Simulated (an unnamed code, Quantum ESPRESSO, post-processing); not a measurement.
# 1T-PbCl2, 1 layer: response to a perpendicular field, part 5 of 5

Wanted: polarisability and gap of 1T-PbCl2, 1 layer against a perpendicular field.

Quantum ESPRESSO 7.5; plane-wave DFT, PBE, SG15 norm-conserving pseudopotentials; geometry and cross-check by the unnamed code with PAW datasets.

So far. Step 13 (Band structure: field 0.4 V/Å): Along this path the valence top lies at K and the conduction bottom at Γ. Step 14 (Density by pp.x): The density integrates to 28.000 electrons, as the 28 of the input ask.

**16. Charge moved by a field of 0.2 V/Å**

This step gave:

| Quantity | Value |
| --- | --- |
| largest charge moved across a plane | 9.41e-4 e/Å² |
| dipole step | -0.7904 eV |

The planar mean by z:

z (Å), planar mean (e/Å³) and a bar from the least value:
```
      3.0    0.00000 ##############
      3.5    0.00000 ##############
      4.0    0.00000 ##############
      4.5    0.00000 ###############
      5.0    0.00000 ###############
      5.5    0.00001 ###############
      6.0    0.00004 ################
      6.5    0.00013 ##################
      7.0    0.00033 #######################
      7.5    0.00058 ##############################
      8.0    0.00044 ##########################
      8.5    0.00025 #####################
      9.0    0.00010 #################
      9.5   -0.00003 ##############
     10.0    0.00000 ###############
     10.5    0.00003 ###############
     11.0   -0.00015 ##########
     11.5   -0.00026 #######
     12.0   -0.00052 #
     12.5   -0.00054 
     13.0   -0.00027 #######
     13.5   -0.00010 ############
     14.0   -0.00003 ##############
     14.5   -0.00001 ##############
     15.0    0.00000 ##############
     15.5    0.00000 ##############
     16.0    0.00000 ##############
     16.5    0.00000 ##############
```

Running integral, electrons below z against z:

| z (Å) | running integral, electrons below z (e/Å²) |
| --- | --- |
| 3.5 | 3.3e-8 |
| 4.0 | 1.2e-7 |
| 4.5 | 4.6e-7 |
| 5.0 | 1.7e-6 |
| 5.5 | 6.0e-6 |
| 6.0 | 2.0e-5 |
| 6.5 | 6.4e-5 |
| 7.0 | 1.8e-4 |
| 7.5 | 4.3e-4 |
| 8.0 | 7.0e-4 |
| 8.5 | 8.5e-4 |
| 9.0 | 9.3e-4 |
| 9.5 | 9.3e-4 |
| 10.0 | 9.3e-4 |
| 10.5 | 9.4e-4 |
| 11.0 | 9.1e-4 |
| 11.5 | 7.9e-4 |
| 12.0 | 5.9e-4 |
| 12.5 | 3.0e-4 |
| 13.0 | 1.1e-4 |
| 13.5 | 3.6e-5 |
| 14.0 | 1.1e-5 |
| 14.5 | 2.9e-6 |
| 15.0 | 7.5e-7 |
| 15.5 | 1.9e-7 |
| 16.0 | 4.7e-8 |

**17. Polarisability from the dipole between 0 and 0.1 V/A**

Numbers from this step:

| Property | Result |
| --- | --- |
| change of slope in the vacuum | 0.10000 eV/Å |
| polarisability a cell | 5.237 Å³ |
| sheet polarisability 4πα/A | 3.948 Å |

The change of the potential energy, second field less first by z:

z (Å), change of the potential energy, second field less first (eV) and a bar from the least value:
```
        0     -0.398 ######
        1     -0.697 
        2     -0.597 ##
        3     -0.497 ####
        4     -0.397 ######
        5     -0.297 #########
        6     -0.198 ###########
        7     -0.104 #############
        8     -0.040 ##############
        9     -0.015 ###############
       10      0.001 ###############
       11      0.016 ###############
       12      0.045 ################
       13      0.113 #################
       14      0.209 ###################
       15      0.308 #####################
       16      0.408 ########################
       17      0.508 ##########################
       18      0.608 ############################
       19      0.708 ##############################
```

**18. Dipole against field**

Dipole along the normal, dipole moment against applied field:

| applied field (V/Å) | dipole along the normal, dipole moment (e·Å) |
| --- | --- |
| 0.000 | 2.1e-5 |
| 0.100 | 0.0364 |
| 0.200 | 0.0728 |
| 0.400 | 0.146 |

**19. Cross-check with the unnamed code: field 0.1 V/Å**

As a check, the same structure is run in the unnamed code.

Level of this step: plane-wave DFT, PBE, unnamed-code PAW (unnamed code).

input.yaml reads:

```yaml
crystal:
  lattice:
    - [4.3874330294, 0.0, 0.0]
    - [-2.1937165147, 3.7996284609, 0.0]
    - [0.0, 0.0, 19.8943112875]
  atoms:
    - { symbol: Cl, position: [0.6666666667, 0.3333333333, 0.4248297244] }
    - { symbol: Pb, position: [0.0, 0.0, 0.4999993936] }
    - { symbol: Cl, position: [0.3333333333, 0.6666666667, 0.575170882] }
kpoints:
  mp_grid: { grid: [12, 12, 1] }
hamiltonian:
  xc: pbe
scf:
  occupations: { method: fermi_dirac, width: 0.054 }
  convergence: { dr2_threshold: 1.0e-09 }
efield:
  axis: 3
  dipole_correction: true
  ramp_position: 0.97
  ramp_width: 0.04
  amplitude: 0.1
output:
  write_potential: true
  write_density: true
  volumetric_format: npy
```

Started as:

```
> dft run input.yaml --threads 4 --pin off --max-ram 8192MiB --backend cpu --events-out ev --progress --plain --runs-dir out
```

Numbers of over 12 decimals in the logs are rounded to 6 here.

What it wrote:

```text
[...]
Crystal: 3 atoms, lattice volume = 331.650 Å³
Basis set: ecut = 420 eV, 6553 PW (Γ)
Bands: 18, of which v1, the nominal top of the filled ones, is band 14 counted from 1 (13 counted from 0)
Symmetry: 6 space group operations
k-points: 19 of 144 (time reversal used)
[...]
SCF iter   1: F=—  HF=-14069.574740 eV  |F-HF|=—  |Δ(HF+E_count)|=         —  Δρ=1.72e-2  dr2=2.36e0  ethr=3.10e-3  p=0.041 e·Å  D=2.22e-2 V/Å  ΔV_dip=-0.44 eV  dr2_dipole=1.04e-4  V_vac-E_F(+/−)=6.32/4.95 eV  ⟨swp⟩=7.5  Hψ=2106  notcnv=0
[...]
SCF iter  10: F=-14068.848983 eV  HF=-14068.848983 eV  |F-HF|=2.00e-11  |Δ(HF+E_count)|=   2.17e-9  Δρ=1.88e-7  dr2=1.30e-10  ethr=3.57e-12  p=0.036 e·Å  D=1.99e-2 V/Å  ΔV_dip=-0.40 eV  dr2_dipole=3.60e-13  V_vac-E_F(+/−)=6.42/5.01 eV  ⟨swp⟩=4.7  Hψ=1104  notcnv=0
SCF 1 converged in 10 iterations: F = -14068.848983 eV  dr2 = 1.30e-10
[...]
SCF converged after 10 iterations
Free energy (F): -14068.848983 eV
[...]
Internal energy: -14068.848983 eV  (E = F + TS)
E sigma→0 (E₀):  -14068.848983 eV
Fermi energy:    -2.858540 eV
Dipole field:    D = 0.019898 V/Å  (p = 0.036470 e·Å, saw-weighted, corrected)
Work function:   not extracted (applied field tilts the vacuum); planar V_es + V_field profile in the machine report
[...]
--- Band table (eV; the first three rows and the last of 19) ---
  k-point 0: bands = [... 10 lower, -5.6593, -5.6593, -5.4632, -5.0497, -1.3813, 0.3644, 0.3644, 2.1293]
  k-point 1: bands = [... 10 lower, -5.7117, -5.6196, -5.4559, -4.9491, -1.2295, 0.2542, 0.4254, 2.2352]
  k-point 2: bands = [... 10 lower, -5.8436, -5.5749, -5.4481, -4.7845, -0.8883, 0.1297, 0.5841, 2.4756]
  k-point 18: bands = [... 10 lower, -6.5179, -5.4959, -5.4722, -4.4603, 0.6618, 0.6629, 0.7862, 4.1723]
```

The job ended after 4.6 s (4 threads of Arm Neoverse V2, shared host; peak memory 0.54 GiB).

This step gave:

| Quantity | Value |
| --- | --- |
| free energy | -14068.8490 eV |
| Fermi energy | -2.859 eV |
| gap by band count | 3.079 eV |
| dipole along the normal | 0.03647 e·Å |

At 0.1 V/Å the unnamed code's dipole is 0.0365 e Å against 0.0364 from pw.x.

**20. The same in the unnamed code: field -0.1 V/Å**

input.yaml, as its differences from the input of step 19:

```diff
@@ -21,3 +21,3 @@
   ramp_width: 0.04
-  amplitude: 0.1
+  amplitude: -0.1
 output:
```

What it wrote:

```text
[...]
Crystal: 3 atoms, lattice volume = 331.650 Å³
Basis set: ecut = 420 eV, 6553 PW (Γ)
Bands: 18, of which v1, the nominal top of the filled ones, is band 14 counted from 1 (13 counted from 0)
Symmetry: 6 space group operations
k-points: 19 of 144 (time reversal used)
[...]
--- Band table (eV; the first three rows and the last of 19) ---
  k-point 0: bands = [... 10 lower, -5.6912, -5.6912, -5.4951, -5.0816, -1.4131, 0.3325, 0.3325, 2.1047]
  k-point 1: bands = [... 10 lower, -5.7436, -5.6515, -5.4878, -4.9810, -1.2614, 0.2224, 0.3935, 2.2117]
  k-point 2: bands = [... 10 lower, -5.8754, -5.6067, -5.4800, -4.8164, -0.9202, 0.0978, 0.5522, 2.4526]
  k-point 18: bands = [... 10 lower, -6.5498, -5.5278, -5.5041, -4.4922, 0.6299, 0.6310, 0.7543, 4.1404]
[key lines of the parts left out:]
SCF converged after 10 iterations
Free energy (F): -14068.848985 eV
Fermi energy:    -2.890410 eV
Dipole field:    D = -0.019910 V/Å  (p = -0.036491 e·Å, saw-weighted, corrected)
```

Wall time 4.6 s (4 threads); peak memory 0.54 GiB; 17 s of CPU time.

Numbers from this step:

| Quantity | Value |
| --- | --- |
| Fermi energy | -2.890 eV |
| dipole along the normal | -0.03649 e·Å |

**21. Dipole against field, the unnamed code**

Dipole along the normal, dipole moment against applied field:

| applied field (V/Å) | dipole along the normal, dipole moment (e·Å) |
| --- | --- |
| -0.1000 | -0.0365 |
| 0.0000 | 4.4e-6 |
| 0.1000 | 0.0365 |

**22. Ground state, with mixing_mode = local-TF, mixing_beta = 0.1 and electron_maxstep = 80**

How much does a setting matter? One run is repeated with a change.

Level of this step: plane-wave DFT, PBE, SG15 norm-conserving pseudopotentials (Quantum ESPRESSO 7.5).

f1.w0.in reads:

```
&control
  prefix = 'f1.w0'
  outdir = './out'
  pseudo_dir = './pseudo'
  calculation = 'scf'
  tprnfor = .true.
  tefield = .true.
  dipfield = .true.
/
&system
  ibrav = 0
  nat = 3
  ntyp = 2
  ecutwfc = 60
  ecutrho = 240
  occupations = 'smearing'
  smearing = 'fd'
  degauss = 0.004
  edir = 3
  emaxpos = 0.97
  eopreg = 0.04
  eamp = 0.00194469
/
&electrons
  conv_thr = 1e-09
  mixing_beta = 0.1
  electron_maxstep = 80
  mixing_mode = 'local-TF'
/
ATOMIC_SPECIES
  Cl  35.4500  Cl_ONCV_PBE-1.2.upf
  Pb  207.2000  Pb_ONCV_PBE-1.2.upf
CELL_PARAMETERS angstrom
  4.38743302942824 -0.00000000000000 0.00000000000000
  -2.19371651471412 3.79962846088777 0.00000000000000
  0.00000000000000 0.00000000000000 19.89431128750000
ATOMIC_POSITIONS crystal
  Cl  0.666666666667 0.333333333333 0.424829724431
  Pb  -0.000000000000 0.000000000000 0.499999393567
  Cl  0.333333333333 0.666666666667 0.575170882002
K_POINTS automatic
  12 12 1 0 0 0
```

Started as:

```
> OMP_NUM_THREADS=1 mpirun -n 4 pw.x -nk 4 -in f1.w0.in > f1.w0.out
```

What it wrote:

```text
[banner, memory and clock lines left out]
Program PWSCF v.7.5 starts
[citation notice left out]

[...]
bravais-lattice index     =            0
     lattice parameter (alat)  =       8.2910  a.u.
     unit-cell volume          =    2238.0879 (a.u.)^3
     number of atoms/cell      =            3
     number of atomic types    =            2
     number of electrons       =        28.00
     number of Kohn-Sham states=           18
     kinetic-energy cutoff     =      60.0000  Ry
     charge density cutoff     =     240.0000  Ry
     scf convergence threshold =      1.0E-09
     mixing beta               =       0.1000
     number of iterations used =            8  local-TF  mixing
     Exchange-correlation= PBE
                           (   1   4   3   4   0   0   0)

[...]
PseudoPot. # 1 for Cl read from file:
     ./pseudo/Cl_ONCV_PBE-1.2.upf
     Pseudo is Norm-conserving, Zval =  7.0
     Generated using ONCVPSP code by D. R. Hamann
     Using radial grid of  602 points,  4 beta functions with:
                l(1) =   0
                l(2) =   0
                l(3) =   1
                l(4) =   1

     PseudoPot. # 2 for Pb read from file:
     ./pseudo/Pb_ONCV_PBE-1.2.upf
     Pseudo is Norm-conserving, Zval = 14.0
     Generated using ONCVPSP code by D. R. Hamann
     Using radial grid of  602 points,  8 beta functions with:
                l(1) =   0
                l(2) =   0
                l(3) =   1
                l(4) =   1
                l(5) =   2
                l(6) =   2
                l(7) =   3
                l(8) =   3

     atomic species   valence    mass     pseudopotential
     Cl                7.00    35.45000     Cl( 1.00)
     Pb               14.00   207.20000     Pb( 1.00)

     No symmetry found

[...]
number of k points=    74  Fermi-Dirac smearing, width (Ry)=  0.0040
[...]
Dense  grid:   140711 G-vectors     FFT dimensions: (  45,  45, 192)

     Initial potential from superposition of free atoms

     starting charge      27.8886, renormalised to      28.0000

     negative rho (up, down):  2.194E-04 0.000E+00

     Adding external electric field

     Computed dipole along edir(3) :
        Dipole               -0.0000 Ry au,         -0.0000 Debye
        Dipole field         -0.0000 Ry au,

        E field amplitude [Ha a.u.]:  1.9447E-03
        Potential amp.        0.1404 Ry
        Total length         36.0910 bohr

     Starting wfcs are random

     Self-consistent Calculation

     iteration #  1     ecut=    60.00 Ry     beta= 0.10
     Davidson diagonalization with overlap
     ethr =  1.00E-02,  avg # of iterations = 11.2

     Threshold (ethr) on eigenvalues was too large:
     Diagonalizing with lowered threshold

     Davidson diagonalization with overlap
     ethr =  6.47E-04,  avg # of iterations =  1.8

     negative rho (up, down):  3.290E-04 0.000E+00

     Adding external electric field

     Computed dipole along edir(3) :
        Dipole                0.0006 Ry au,          0.0015 Debye
        Dipole field          0.0000 Ry au,

        E field amplitude [Ha a.u.]:  1.9447E-03
        Potential amp.        0.1401 Ry
        Total length         36.0910 bohr

     total energy              =    -173.57501788 Ry
     estimated scf accuracy    <       0.18135900 Ry

     iteration #  2     ecut=    60.00 Ry     beta= 0.10
[...]
negative rho (up, down):  4.160E-03 0.000E+00

[...]
Dipole                0.0091 Ry au,          0.0232 Debye
[...]
E field amplitude [Ha a.u.]:  1.9447E-03
[...]
total energy              =    -173.49581680 Ry
     estimated scf accuracy    <       0.15794141 Ry

     iteration #  3     ecut=    60.00 Ry     beta= 0.10
[...]
negative rho (up, down):  4.214E-03 0.000E+00

[...]
Dipole                0.0089 Ry au,          0.0227 Debye
[...]
E field amplitude [Ha a.u.]:  1.9447E-03
[...]
total energy              =    -173.53062282 Ry
     estimated scf accuracy    <       0.01374588 Ry

     iteration #  4     ecut=    60.00 Ry     beta= 0.10
[...]
negative rho (up, down):  6.061E-03 0.000E+00

[...]
Dipole                0.0066 Ry au,          0.0168 Debye
[...]
E field amplitude [Ha a.u.]:  1.9447E-03
[...]
total energy              =    -173.52773124 Ry
     estimated scf accuracy    <       0.01302261 Ry

     iteration #  5     ecut=    60.00 Ry     beta= 0.10
[...]
negative rho (up, down):  1.523E-02 0.000E+00

[...]
Dipole                0.0069 Ry au,          0.0175 Debye
[...]
E field amplitude [Ha a.u.]:  1.9447E-03
[...]
total energy              =    -173.52564500 Ry
     estimated scf accuracy    <       0.01000747 Ry

     iteration #  6     ecut=    60.00 Ry     beta= 0.10
[...]
negative rho (up, down):  1.474E-02 0.000E+00

[...]
Dipole                0.0074 Ry au,          0.0188 Debye
[...]
E field amplitude [Ha a.u.]:  1.9447E-03
[...]
total energy              =    -173.52679351 Ry
     estimated scf accuracy    <       0.00180706 Ry

[...]
iteration # 25     ecut=    60.00 Ry     beta= 0.10
[...]
negative rho (up, down):  2.327E-05 0.000E+00

[...]
Dipole                0.0689 Ry au,          0.1750 Debye
[...]
E field amplitude [Ha a.u.]:  1.9447E-03
[...]
total energy              =    -173.52598727 Ry
     estimated scf accuracy    <          5.7E-09 Ry

     iteration # 26     ecut=    60.00 Ry     beta= 0.10
[...]
negative rho (up, down):  2.199E-05 0.000E+00

[...]
Dipole                0.0688 Ry au,          0.1748 Debye
[...]
E field amplitude [Ha a.u.]:  1.9447E-03
[...]
total energy              =    -173.52598728 Ry
     estimated scf accuracy    <          3.8E-09 Ry

     iteration # 27     ecut=    60.00 Ry     beta= 0.10
[...]
negative rho (up, down):  2.531E-05 0.000E+00

[...]
Dipole                0.0687 Ry au,          0.1747 Debye
[...]
E field amplitude [Ha a.u.]:  1.9447E-03
[...]
total energy              =    -173.52598731 Ry
     estimated scf accuracy    <          2.0E-09 Ry

     iteration # 28     ecut=    60.00 Ry     beta= 0.10
[...]
Dipole                0.0688 Ry au,          0.1749 Debye
[...]
E field amplitude [Ha a.u.]:  1.9447E-03
[...]
End of self-consistent calculation

          k = 0.0000 0.0000 0.0000 ( 17595 PWs)   bands (ev):

   -19.7980 -19.7666 -19.7666 -19.7440 -19.7440 -17.8866 -17.4573 -10.3870
    -5.7434  -5.7434  -5.5511  -5.5511  -5.3548  -4.9424  -1.2745   0.4896
     0.4896   2.2484

          k = 0.0000 0.0962 0.0000 ( 17583 PWs)   bands (ev):

   -19.7964 -19.7749 -19.7667 -19.7451 -19.7420 -17.8678 -17.4403 -10.4248
    -5.9042  -5.8268  -5.6035  -5.5116  -5.3476  -4.8427  -1.1230   0.3778
     0.5501   2.3545

[...]
the Fermi energy is    -3.0223 ev

!    total energy              =    -173.52598722 Ry
     estimated scf accuracy    <          8.4E-10 Ry
     smearing contrib. (-TS)   =      -0.00000000 Ry
     internal energy E=F+TS    =    -173.52598722 Ry

     The total energy is F=E-TS. E is the sum of the following terms:
     one-electron contribution =    -704.16172839 Ry
     hartree contribution      =     355.51781277 Ry
     xc contribution           =     -25.59349141 Ry
     ewald contribution        =     200.71166080 Ry
     electric field correction =      -0.00024099 Ry

     convergence has been achieved in  28 iterations

     Forces acting on atoms (cartesian axes, Ry/au):

     atom    1 type  1   force =    -0.00000002   -0.00000001   -0.00111836
     atom    2 type  2   force =    -0.00000010    0.00000002    0.00222841
     atom    3 type  1   force =     0.00000013   -0.00000001   -0.00111005

     Total force =     0.002729     Total SCF correction =     0.000009

[...]
```

Beside the run it was changed from:

| quantity | this run | unchanged run | difference |
| --- | --- | --- | --- |
| dipole along the normal (e·Å) | 0.03641 | 0.03639 | 2.1e-5 |
| free energy (eV) | -2360.941 | -2360.941 | 0 |
| SCF iterations | 28 | 7 |  |

The free energy moves by +0 meV an atom.

This run starts from superposed atoms, the unchanged one from a saved density, so their iteration counts don't compare.

The physical values in this table move by up to 0.057 %.

**23. Worked from the printed numbers**

α = Δp/E = (0.03639 − (0.00002)) e Å / 0.1 V/Å = 0.3637 e Å²/V; times e/(4πε₀) = 14.40 V Å this is 5.237 Å³. With A = 16.671 Å², 4πα/A = 3.948 Å.

**24. Outcome**

| Item | Value |
| --- | --- |
| polarisability along the normal, a cell | 5.24 Å³ |
| sheet polarisability 4πα/A | 3.95 Å |
| dipole without a field | 0 e·Å |
| Kohn-Sham ionisation potential, upper face | 7.37 eV |
| gap along the path at 0 V/Å | 3.08 eV |
| gap along the path at 0.2 V/Å | 3.08 eV |
| gap along the path at 0.4 V/Å | 3.08 eV |

In words: The sheet answers a field with a polarisability of 5.24 Å³ a cell, or 4πα/A = 3.95 Å (PBE, SG15 norm-conserving). In pw.x the dipole follows the field linearly over the range tried. A perfect conductor 3.95 Å thick would screen alike; the outer atoms lie 2.99 Å apart. At 0.1 V/Å the sheet takes 0.395 eV off the potential drop. At 0.2 V/Å the gap along the path is unchanged within 0.01 eV. Quantum ESPRESSO and the unnamed code give 5.237 and 5.253 Å³ for the polarisability (pw.x from 0 and 0.1 V/Å, the unnamed code from ±0.1 V/Å), which agree. The ions stay at their zero-field places, so this is the electrons' response alone. Semilocal gaps are too small, and in strong fields empty levels can belong to the vacuum. Spin-orbit coupling is left out; depending on the atoms that carry the levels of interest, it can split and shift them by tenths of an eV to an eV or more.

[Logs are printed without paths, hosts, clocks, repeated set-up lines and the standing remarks that a program may print on its own settings, such as how far it seeks lower states.]

[Hosts, paths, dates, database ids (printed as entryN), source tags and the programs' standing remarks are cut or masked in the printed files.]

[Maps of the electrostatic potential energy from the unnamed code leave out the sawtooth potential of an applied field or a dipole correction, so their vacuum need not be flat; planar profiles and work functions include it.]
